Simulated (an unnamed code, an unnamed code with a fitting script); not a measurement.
## Mesh, cutoff and frequencies in RPA: LiBH4 (F-43m)

How far must mesh and response cutoff go for RPA on LiBH4 (F-43m)?

Calculated with the unnamed code; EXX+RPA on LDA, plane waves, norm-conserving pseudopotentials.

### 1. Set-up

The structure is cubic, space group F-43m (No. 216). Conventional cell: a = 5.711 Å, b = 5.711 Å, c = 5.711 Å, α = 90.00°, β = 90.00°, γ = 90.00°. Nearest to Li lie 12 H at 2.37 Å. B has 4 H at 1.22 Å nearest. Nearest to H lie 1 B at 1.22 Å. Farther neighbours are not listed.

The cell and positions are those that the Materials Project relaxed with its own functionals (PBE, PBE+U or r2SCAN), kept fixed. The program's search for lower electronic states was switched off, so nothing shows that the state found is the lowest.

### 2. Base settings, 3×3×3 mesh, cutoffs to 160 eV, 213 empty bands

The RPA correlation energy is summed at several response cutoffs, since it converges slowly from above.

Input file input.yaml:

```yaml
crystal:
  lattice:
    - [0.0, 2.855319, 2.855319]
    - [2.855319, 0.0, 2.855319]
    - [2.855319, 2.855319, 0.0]
  atoms:
    - { symbol: Li, position: [0.0, 0.0, 0.0] }
    - { symbol: B, position: [0.5, 0.5, 0.5] }
    - { symbol: H, position: [0.37678667, 0.37678667, 0.37678667] }
    - { symbol: H, position: [0.86964, 0.37678667, 0.37678667] }
    - { symbol: H, position: [0.37678667, 0.37678667, 0.86964] }
    - { symbol: H, position: [0.37678667, 0.86964, 0.37678667] }
kpoints:
  mp_grid: { grid: [3, 3, 3] }
hamiltonian:
  xc: lda
  pseudopotentials: { kind: nc, xc_functional: pbe }
scf:
  occupations: { method: fixed }
  lower_state_search: "off"
  convergence: { dr2_threshold: 1.0e-09 }
output:
  rpa_energy:
    ecut_chi_ladder: [96, 112, 128, 144, 160]
    long_wavelength: optical_limit
    n_empty_bands: 213
basis:
  ecutwfc: 1116.0
  xc_grid: 3
```

Run with:

```
$ dft run input.yaml --threads 8 --pin off --max-ram 18432MiB --backend cpu --events-out ev --progress --plain --runs-dir out
```

The program printed:

```text
Engine: dft, aarch64-unknown-linux-gnu
Pseudopotentials: kind: nc
Pseudopotential: Li, nc, valence charge 3, recommended cutoff 1034.032677 eV (normal), Li.nc.paw
Pseudopotential: B, nc, valence charge 3, recommended cutoff 1116 eV (normal), B.nc.paw
Pseudopotential: H, nc, valence charge 1, recommended cutoff 979.609905 eV (normal), H.nc.paw
Functional definition: SPW92
  exchange = slater_x
  correlation = pw_c
Crystal: 6 atoms, lattice volume = 46.558 Å³
Basis set: ecut = 1116 eV, 3839 PW (Γ), exchange–correlation on 135×135×135 points (27 copies of the dense FFT grid, shifted against one another)
Bands: 11, of which v1, the nominal top of the filled ones, is band 5 counted from 1 (4 counted from 0)
Symmetry: 24 space group operations
Space group: F-43m (ITA 216), of the structure as read, at distance tolerance 3.6e-5 Å
k-points: 4 of 27 (time reversal used)
Non-local potential: Li, projectors of the file, l = 0: 2, l = 1: 2
Non-local potential: B, projectors of the file, l = 0: 2, l = 1: 2
Non-local potential: H, projectors of the file, l = 0: 2, l = 1: 1
Initial density: superposition of atomic densities (chi_scale 0.1, normalization cell, long waves kept (reshape's long-wave potential 0.00 eV rms))
Initial wavefunctions: pseudopotential atomic-orbital guess
Functional: x = slater, c = lda
SCF iter   1: F=—  HF=-341.467707 eV  |F-HF|=—  |Δ(HF+E_count)|=         —  Δρ=9.62e-2  dr2=5.57e0  ethr=3.10e-3  ⟨swp⟩=6.0  Hψ=264  notcnv=0  defer=13
preconditioner: auto → none  [insulator: Δε(μ)=7.715 eV  Ē_g=13.615 eV  n_scr=8 (ndim 8)  ℏωp=15.4 eV  f_vac=0.000  ε∞_Penn≈2.3]
SCF iter   2: F=—  HF=-339.500256 eV  |F-HF|=—  |Δ(HF+E_count)|=    1.97e0  Δρ=3.34e-2  dr2=3.55e-1  ethr=3.10e-3  ⟨swp⟩=3.0  Hψ=124  notcnv=0  defer=10
SCF iter   3: F=—  HF=-339.389353 eV  |F-HF|=—  |Δ(HF+E_count)|=   1.11e-1  Δρ=1.01e-2  dr2=3.32e-2  ethr=3.10e-3  ⟨swp⟩=2.2  Hψ=57  notcnv=0  defer=12
SCF iter   4: F=—  HF=-339.379857 eV  |F-HF|=—  |Δ(HF+E_count)|=   9.50e-3  Δρ=1.00e-3  dr2=2.88e-4  ethr=3.32e-4  ⟨swp⟩=3.0  Hψ=64  notcnv=0  defer=13
SCF iter   5: F=—  HF=-339.379887 eV  |F-HF|=—  |Δ(HF+E_count)|=   2.92e-5  Δρ=1.06e-4  dr2=3.27e-6  ethr=2.88e-6  ⟨swp⟩=3.0  Hψ=57  notcnv=0  defer=13
SCF iter   6: F=—  HF=-339.379887 eV  |F-HF|=—  |Δ(HF+E_count)|=   6.61e-7  Δρ=1.38e-5  dr2=3.78e-8  ethr=3.27e-8  ⟨swp⟩=2.2  Hψ=52  notcnv=0  defer=10
SCF iter   7: F=-339.379887 eV  HF=-339.379887 eV  |F-HF|=3.00e-10  |Δ(HF+E_count)|=   1.42e-8  Δρ=9.15e-7  dr2=4.42e-10  ethr=1.00e-11  ⟨swp⟩=9.8  Hψ=302  notcnv=0
SCF 1 converged in 7 iterations: F = -339.379887 eV  dr2 = 4.42e-10
NSCF: frozen V_eff on 4 k-points
EXX+RPA screening: q 1/4 (q-point 4)
EXX+RPA screening: q 2/4
EXX+RPA screening: q 3/4
EXX+RPA screening: q 4/4 (q-point 1)
NSCF: frozen V_eff on 1 k-points
NSCF: frozen V_eff on 1 k-points
[...]
SCF converged after 7 iterations
Free energy (F): -339.379887 eV
Harris-Foulkes:  -339.379887 eV  (|F-HF|=3.00e-10)
Internal energy: -339.379887 eV  (E = F + TS)
E sigma→0 (E₀):  -339.379887 eV
Fermi energy:    -1.348455 eV
--- Per-component energies (eV) ---
  E_band       = -121.481256
  E_kinetic    = 259.692361
  E_local      = -246.405203  (includes V_loc(G=0)·N_el)
  E_nonlocal   = -142.544174
  E_hartree    = 76.885359
  E_xc         = -115.739462
  E_vxc        = -145.994747  (∫ρ·V_xc dr)
  E_ewald      = -171.268767
  E_smearing   = -0.000000  (= −TS)
  E_closure    = -0.000000  (closes the sum)
  Σ components = -339.379887   (vs F -339.379887, Δ=0.00e0)
--- Band table (eV) ---
  k-point 0: bands = [... 1 lower, -9.2076, -1.3485, -1.3485, -1.3485, 5.7013, 7.2912, 7.2912, 7.2912, ... 2 higher]
  k-point 1: bands = [... 1 lower, -8.3689, -3.7011, -1.5875, -1.5875, 4.8048, 7.0531, 7.0531, 8.3708, ... 2 higher]
  k-point 2: bands = [... 1 lower, -8.0158, -3.8099, -2.1259, -2.1259, 4.8655, 5.9941, 8.4840, 8.8110, ... 2 higher]
  k-point 3: bands = [... 1 lower, -7.4500, -4.5923, -2.8155, -1.9861, 5.3245, 6.6955, 8.2541, 8.2934, ... 2 higher]
--- EXX+RPA: 3×3×3 mesh (4 irreducible q, 35/108 k–q pairs), 218 bands' worth read of 223 solved (the sum completed by the states above those read; Γ's head and wings end at those read), 5 occupied, 11 frequency nodes, the response taken to reach 762.8 eV, pair-density box ratio 4, q→0 included in E_x (Coulomb truncated on the Wigner–Seitz cell) and E_c (k·p head, wings) ---
  smallest occupied→empty transition 6.153e0 eV, smallest direct gap 6.392e0 eV
  indirect gap at most 6.153e0 eV, over 4 k-points of the mesh
  E_x                     =      -107.933682 eV
  E_xc[n_v+n_c], E_xc[n_v] =      -115.739462, -110.777530 eV (parent functional, the pass's orbitals; any nonlocal part keeps n_c)
  E_c ladder  E_cut^χ (eV)   ⟨N_G⟩      E_cut^sphere (eV)      E_c (eV)
                   96.00      101.2             97.14         -9.293281
                  112.00      125.3            111.99         -9.686801
                  128.00      152.3            127.53        -10.018314
                  144.00      183.6            144.48        -10.311972
                  160.00      215.4            160.74        -10.542481
  E_c(E_cut→∞)            =       -11.611485 ± 0.061791 eV  (E_cut^-3/2 fit over 5 rungs)
  S(q), 3 of 3 wave vectors   |q| (1/Å)       S_0(q)   S_0 (bands read)   S_RPA(q)   (top rung; structure_factors; the frequency nodes sum S_0 to within 4.6e-7)
    ( 0.0000,  0.0000,  0.3333)    0.63524     0.097803           0.097602   0.059030
    ( 0.0000,  0.3333,  0.3333)    0.73351     0.127320           0.127049   0.078411
    ( 0.0000,  0.3333, -0.3333)    1.03733     0.221168           0.220607   0.146644
  core–valence xc dropped  : E_EXX =      -331.574107 eV   E_EXX+RPA =      -343.185592 eV
  core–valence xc semilocal: E_EXX =      -336.536039 eV   E_EXX+RPA =      -348.147523 eV
```

Run time: 13 s. Hardware: 8 threads of Arm Neoverse N1, shared host; peak memory 1.2 GiB.

The column dr2 measures how far the density is from self-consistency, as an energy; F and HF (Harris–Foulkes) agree once it is small.

Numbers from this step:

| Item | Value |
| --- | --- |
| exact exchange energy | -107.9337 eV |
| RPA correlation energy | -11.61 eV |

Extrapolated from these cutoffs, the correlation energy is -1.94 eV per atom (fit error 0.01); such a limit moves with the range of cutoffs.

RPA ladder, by row:

```csv
response cutoff (eV),mean plane waves,sphere-equivalent cutoff (eV),correlation energy (eV)
96,101.2,97.14,-9.293
112,125.3,112,-9.687
128,152.3,127.5,-10.02
144,183.6,144.5,-10.31
160,215.4,160.7,-10.54
```

### 3. Base settings, 3×3×3 mesh, cutoffs to 160 eV, 224 empty bands, volume +5 %

The cell differs from the one that the last finished run ended in (a 4.038 → 4.104 Å, b 4.038 → 4.104 Å, c 4.038 → 4.104 Å).

Changes to input.yaml since step 2:

```diff
@@ -2,5 +2,5 @@
   lattice:
-    - [0.0, 2.855319, 2.855319]
-    - [2.855319, 0.0, 2.855319]
-    - [2.855319, 2.855319, 0.0]
+    - [0.0, 2.9021358291, 2.9021358291]
+    - [2.9021358291, 0.0, 2.9021358291]
+    - [2.9021358291, 2.9021358291, 0.0]
   atoms:
@@ -25,3 +25,3 @@
     long_wavelength: optical_limit
-    n_empty_bands: 213
+    n_empty_bands: 224
 basis:
```

The program printed:

```text
[...]
Crystal: 6 atoms, lattice volume = 48.886 Å³
Basis set: ecut = 1116 eV, 4111 PW (Γ), exchange–correlation on 135×135×135 points (27 copies of the dense FFT grid, shifted against one another)
Bands: 11, of which v1, the nominal top of the filled ones, is band 5 counted from 1 (4 counted from 0)
Symmetry: 24 space group operations
[...]
k-points: 4 of 27 (time reversal used)
[...]
E_c(E_cut→∞)            =       -11.552330 ± 0.063403 eV  (E_cut^-3/2 fit over 5 rungs)
[...]
( 0.0000,  0.0000,  0.3333)    0.62499     0.096674           0.096484   0.058330
    ( 0.0000,  0.3333,  0.3333)    0.72167     0.125910           0.125653   0.077507
    ( 0.0000,  0.3333, -0.3333)    1.02060     0.218952           0.218420   0.144998
  core–valence xc dropped  : E_EXX =      -331.597416 eV   E_EXX+RPA =      -343.149746 eV
  core–valence xc semilocal: E_EXX =      -336.534584 eV   E_EXX+RPA =      -348.086914 eV
[key lines of the parts left out:]
SCF converged after 8 iterations
Free energy (F): -339.350832 eV
Fermi energy:    -1.550819 eV
```

It took 14 s on 8 threads; peak memory 1.3 GiB; 76 s of CPU time.

Numbers from this step:

```yaml
exact_exchange_energy: -107.2448 eV
rpa_correlation_energy: -11.55 eV
```

Extrapolated from these cutoffs, the correlation energy is -1.93 eV per atom (fit error 0.01); such a limit moves with the range of cutoffs.

RPA ladder, by row:

```csv
response cutoff (eV),mean plane waves,sphere-equivalent cutoff (eV),correlation energy (eV)
96,101.5,94.22,-9.214
112,130.6,111.5,-9.679
128,158.7,126.9,-10.01
144,187.6,141.9,-10.27
160,221.7,158.6,-10.51
```

### 4. Response cutoff, 3×3×3 mesh, cutoffs to 90 eV, 90 empty bands

input.yaml, the sections that differ from step 3:

```yaml
crystal:
  lattice:
    - [0.0, 2.855319, 2.855319]
    - [2.855319, 0.0, 2.855319]
    - [2.855319, 2.855319, 0.0]
  atoms:
    - { symbol: Li, position: [0.0, 0.0, 0.0] }
    - { symbol: B, position: [0.5, 0.5, 0.5] }
    - { symbol: H, position: [0.37678667, 0.37678667, 0.37678667] }
    - { symbol: H, position: [0.86964, 0.37678667, 0.37678667] }
    - { symbol: H, position: [0.37678667, 0.37678667, 0.86964] }
    - { symbol: H, position: [0.37678667, 0.86964, 0.37678667] }
output:
  rpa_energy:
    ecut_chi_ladder: [54, 63, 72, 81, 90]
    long_wavelength: optical_limit
    n_empty_bands: 90
# kpoints, hamiltonian, scf, basis: as in step 3
```

The program printed:

```text
[...]
Crystal: 6 atoms, lattice volume = 46.558 Å³
Basis set: ecut = 1116 eV, 3839 PW (Γ), exchange–correlation on 135×135×135 points (27 copies of the dense FFT grid, shifted against one another)
Bands: 11, of which v1, the nominal top of the filled ones, is band 5 counted from 1 (4 counted from 0)
Symmetry: 24 space group operations
[...]
k-points: 4 of 27 (time reversal used)
[...]
E_c(E_cut→∞)            =       -10.500248 ± 0.103989 eV  (E_cut^-3/2 fit over 5 rungs)
[...]
( 0.0000,  0.0000,  0.3333)    0.63524     0.097803           0.097145   0.059166
    ( 0.0000,  0.3333,  0.3333)    0.73351     0.127320           0.126428   0.078608
    ( 0.0000,  0.3333, -0.3333)    1.03733     0.221168           0.219299   0.146972
  core–valence xc dropped  : E_EXX =      -331.574107 eV   E_EXX+RPA =      -342.074354 eV
  core–valence xc semilocal: E_EXX =      -336.536039 eV   E_EXX+RPA =      -347.036286 eV
[key lines of the parts left out:]
SCF converged after 7 iterations
Free energy (F): -339.379887 eV
Fermi energy:    -1.348455 eV
```

Elapsed: 4.1 s, on 8 threads; peak memory 0.58 GiB.

This step gave:

| Property | Result |
| --- | --- |
| exact exchange energy | -107.9337 eV |
| RPA correlation energy | -10.50 eV |

Extrapolated from these cutoffs, the correlation energy is -1.75 eV per atom (fit error 0.02); such a limit moves with the range of cutoffs.

### 5. Response cutoff, 3×3×3 mesh, cutoffs to 90 eV, 94 empty bands, volume +5 %

Changes to input.yaml since step 4:

```diff
@@ -2,5 +2,5 @@
   lattice:
-    - [0.0, 2.855319, 2.855319]
-    - [2.855319, 0.0, 2.855319]
-    - [2.855319, 2.855319, 0.0]
+    - [0.0, 2.9021358291, 2.9021358291]
+    - [2.9021358291, 0.0, 2.9021358291]
+    - [2.9021358291, 2.9021358291, 0.0]
   atoms:
@@ -25,3 +25,3 @@
     long_wavelength: optical_limit
-    n_empty_bands: 90
+    n_empty_bands: 94
 basis:
```

The program printed:

```text
[...]
Crystal: 6 atoms, lattice volume = 48.886 Å³
Basis set: ecut = 1116 eV, 4111 PW (Γ), exchange–correlation on 135×135×135 points (27 copies of the dense FFT grid, shifted against one another)
Bands: 11, of which v1, the nominal top of the filled ones, is band 5 counted from 1 (4 counted from 0)
Symmetry: 24 space group operations
[...]
k-points: 4 of 27 (time reversal used)
[...]
E_c(E_cut→∞)            =       -10.562635 ± 0.108980 eV  (E_cut^-3/2 fit over 5 rungs)
[...]
( 0.0000,  0.0000,  0.3333)    0.62499     0.096674           0.096026   0.058464
    ( 0.0000,  0.3333,  0.3333)    0.72167     0.125910           0.125030   0.077709
    ( 0.0000,  0.3333, -0.3333)    1.02060     0.218952           0.217115   0.145256
  core–valence xc dropped  : E_EXX =      -331.597416 eV   E_EXX+RPA =      -342.160051 eV
  core–valence xc semilocal: E_EXX =      -336.534584 eV   E_EXX+RPA =      -347.097220 eV
[key lines of the parts left out:]
SCF converged after 8 iterations
Free energy (F): -339.350832 eV
Fermi energy:    -1.550819 eV
```

The job ended after 4.4 s (8 threads; peak memory 0.62 GiB).

This step gave:

* exact exchange energy: -107.2448 eV
* RPA correlation energy: -10.56 eV

Extrapolated from these cutoffs, the correlation energy is -1.76 eV per atom (fit error 0.02); such a limit moves with the range of cutoffs.

### 6. Response cutoff, 3×3×3 mesh, cutoffs to 240 eV, 393 empty bands

input.yaml, the sections that differ from step 5:

```yaml
crystal:
  lattice:
    - [0.0, 2.855319, 2.855319]
    - [2.855319, 0.0, 2.855319]
    - [2.855319, 2.855319, 0.0]
  atoms:
    - { symbol: Li, position: [0.0, 0.0, 0.0] }
    - { symbol: B, position: [0.5, 0.5, 0.5] }
    - { symbol: H, position: [0.37678667, 0.37678667, 0.37678667] }
    - { symbol: H, position: [0.86964, 0.37678667, 0.37678667] }
    - { symbol: H, position: [0.37678667, 0.37678667, 0.86964] }
    - { symbol: H, position: [0.37678667, 0.86964, 0.37678667] }
output:
  rpa_energy:
    ecut_chi_ladder: [144, 168, 192, 216, 240]
    long_wavelength: optical_limit
    n_empty_bands: 393
# kpoints, hamiltonian, scf, basis: as in step 5
```

The program printed:

```text
[...]
Crystal: 6 atoms, lattice volume = 46.558 Å³
Basis set: ecut = 1116 eV, 3839 PW (Γ), exchange–correlation on 135×135×135 points (27 copies of the dense FFT grid, shifted against one another)
Bands: 11, of which v1, the nominal top of the filled ones, is band 5 counted from 1 (4 counted from 0)
Symmetry: 24 space group operations
[...]
k-points: 4 of 27 (time reversal used)
[...]
E_c(E_cut→∞)            =       -12.112837 ± 0.049918 eV  (E_cut^-3/2 fit over 5 rungs)
[...]
( 0.0000,  0.0000,  0.3333)    0.63524     0.097803           0.097733   0.058992
    ( 0.0000,  0.3333,  0.3333)    0.73351     0.127320           0.127226   0.078367
    ( 0.0000,  0.3333, -0.3333)    1.03733     0.221168           0.220972   0.146511
  core–valence xc dropped  : E_EXX =      -331.574107 eV   E_EXX+RPA =      -343.686944 eV
  core–valence xc semilocal: E_EXX =      -336.536039 eV   E_EXX+RPA =      -348.648876 eV
[key lines of the parts left out:]
SCF converged after 7 iterations
Free energy (F): -339.379887 eV
Fermi energy:    -1.348455 eV
```

Run time: 30 s. Hardware: 8 threads; peak memory 2.5 GiB.

Numbers from this step:

| Item | Value |
| --- | --- |
| exact exchange energy | -107.9337 eV |
| RPA correlation energy | -12.11 eV |

Extrapolated from these cutoffs, the correlation energy is -2.02 eV per atom (fit error 0.01); such a limit moves with the range of cutoffs.

### 7. Response cutoff, 3×3×3 mesh, cutoffs to 240 eV, 412 empty bands, volume +5 %

Changes to input.yaml since step 6:

```diff
@@ -2,5 +2,5 @@
   lattice:
-    - [0.0, 2.855319, 2.855319]
-    - [2.855319, 0.0, 2.855319]
-    - [2.855319, 2.855319, 0.0]
+    - [0.0, 2.9021358291, 2.9021358291]
+    - [2.9021358291, 0.0, 2.9021358291]
+    - [2.9021358291, 2.9021358291, 0.0]
   atoms:
@@ -25,3 +25,3 @@
     long_wavelength: optical_limit
-    n_empty_bands: 393
+    n_empty_bands: 412
 basis:
```

The program printed:

```text
[...]
Crystal: 6 atoms, lattice volume = 48.886 Å³
Basis set: ecut = 1116 eV, 4111 PW (Γ), exchange–correlation on 135×135×135 points (27 copies of the dense FFT grid, shifted against one another)
Bands: 11, of which v1, the nominal top of the filled ones, is band 5 counted from 1 (4 counted from 0)
Symmetry: 24 space group operations
[...]
k-points: 4 of 27 (time reversal used)
[...]
E_c(E_cut→∞)            =       -12.063703 ± 0.050571 eV  (E_cut^-3/2 fit over 5 rungs)
[...]
( 0.0000,  0.0000,  0.3333)    0.62499     0.096674           0.096607   0.058292
    ( 0.0000,  0.3333,  0.3333)    0.72167     0.125910           0.125819   0.077458
    ( 0.0000,  0.3333, -0.3333)    1.02060     0.218952           0.218763   0.144863
  core–valence xc dropped  : E_EXX =      -331.597416 eV   E_EXX+RPA =      -343.661119 eV
  core–valence xc semilocal: E_EXX =      -336.534584 eV   E_EXX+RPA =      -348.598287 eV
[key lines of the parts left out:]
SCF converged after 8 iterations
Free energy (F): -339.350832 eV
Fermi energy:    -1.550819 eV
```

Wall time 33 s (8 threads); peak memory 2.8 GiB.

Numbers from this step:

```yaml
exact_exchange_energy: -107.2448 eV
rpa_correlation_energy: -12.06 eV
```

Extrapolated from these cutoffs, the correlation energy is -2.01 eV per atom (fit error 0.01); such a limit moves with the range of cutoffs.

### 8. Bands, 3×3×3 mesh, cutoffs to 160 eV, 19 empty bands

input.yaml, the sections that differ from step 7:

```yaml
crystal:
  lattice:
    - [0.0, 2.855319, 2.855319]
    - [2.855319, 0.0, 2.855319]
    - [2.855319, 2.855319, 0.0]
  atoms:
    - { symbol: Li, position: [0.0, 0.0, 0.0] }
    - { symbol: B, position: [0.5, 0.5, 0.5] }
    - { symbol: H, position: [0.37678667, 0.37678667, 0.37678667] }
    - { symbol: H, position: [0.86964, 0.37678667, 0.37678667] }
    - { symbol: H, position: [0.37678667, 0.37678667, 0.86964] }
    - { symbol: H, position: [0.37678667, 0.86964, 0.37678667] }
output:
  rpa_energy:
    ecut_chi_ladder: [96, 112, 128, 144, 160]
    long_wavelength: optical_limit
    n_empty_bands: 19
# kpoints, hamiltonian, scf, basis: as in step 7
```

The program printed:

```text
[...]
Crystal: 6 atoms, lattice volume = 46.558 Å³
Basis set: ecut = 1116 eV, 3839 PW (Γ), exchange–correlation on 135×135×135 points (27 copies of the dense FFT grid, shifted against one another)
Bands: 11, of which v1, the nominal top of the filled ones, is band 5 counted from 1 (4 counted from 0)
Symmetry: 24 space group operations
[...]
k-points: 4 of 27 (time reversal used)
[...]
E_c(E_cut→∞)            =       -11.654259 ± 0.062307 eV  (E_cut^-3/2 fit over 5 rungs)
[...]
( 0.0000,  0.0000,  0.3333)    0.63524     0.097803           0.093094   0.059009
    ( 0.0000,  0.3333,  0.3333)    0.73351     0.127320           0.120848   0.078382
    ( 0.0000,  0.3333, -0.3333)    1.03733     0.221168           0.205609   0.146586
  core–valence xc dropped  : E_EXX =      -331.574107 eV   E_EXX+RPA =      -343.228366 eV
  core–valence xc semilocal: E_EXX =      -336.536039 eV   E_EXX+RPA =      -348.190297 eV
[key lines of the parts left out:]
SCF converged after 7 iterations
Free energy (F): -339.379887 eV
Fermi energy:    -1.348455 eV
```

Run time: 3.2 s. Hardware: 8 threads; peak memory 0.36 GiB.

Numbers from this step:

- exact exchange energy: -107.9337 eV
- RPA correlation energy: -11.65 eV

Extrapolated from these cutoffs, the correlation energy is -1.94 eV per atom (fit error 0.01); such a limit moves with the range of cutoffs.

(Continued in part 2 of 4.)

[Paths, hosts, dates, memory and timing lines, banners, echoed tables and standing remarks are left out of the program output.]

[Logs are printed without paths, hosts, clocks, repeated set-up lines and the standing remarks that a program may print on its own settings, such as how far it seeks lower states.]

[Runs of the session that timed out or met a known fault of the program may be left out.]

[Hosts, paths, dates, database ids (printed as entryN), source tags and the programs' standing remarks are cut or masked in the printed files.]
